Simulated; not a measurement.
Computed results, one entry a study.

```xyz
5
Lattice="3.512 0.000 0.000 -1.756 3.042 0.000 0.000 0.000 23.037" Properties=species:S:1:pos:R:3 subject="Y2CO2 MXene monolayer in a perpendicular field" method="plane-wave DFT, PBE-D3(BJ), built-in PAW (and 1 further level or step)" program="unnamed code" settings_of_one_run="cutoff 420 eV, 18×18×1 k-mesh, smearing width 0.02585 eV, 1 layers, stack Y2CO2 MXene monolayer" cost="4 runs, 88 s in all on 2 threads of Intel Xeon Platinum 8488C (Sapphire Rapids), shared host (the runs of this entry)" notes="The program’s warnings: xc potential rough in thin density. The main runs have no spin polarisation; a magnetic state could lie lower and would change these results. Spin-orbit coupling is left out. The MXene’s terminations sit over the metal atoms of its far layer; the site over carbon or nitrogen, which some compounds prefer, was not run." gap_without_field="none" work_function_upper_face="5.77 eV" equivalent_conductor_thickness_atoms_held="5.95 Å"
O     0.000    2.028    9.000
Y     1.756    1.014    9.753
C     0.000    0.000   11.518
Y     0.000    2.028   13.283
O     1.756    1.014   14.037
```

[Logs are printed without paths, hosts, clocks, repeated set-up lines and the standing remarks that a program may print on its own settings, such as how far it seeks lower states.]

[Hosts, paths, dates, database ids (printed as entryN), source tags and the programs' standing remarks are cut or masked in the printed files.]

[Maps of the electrostatic potential energy from the program leave out the sawtooth potential of an applied field or a dipole correction, so their vacuum need not be flat; planar profiles and work functions include it.]
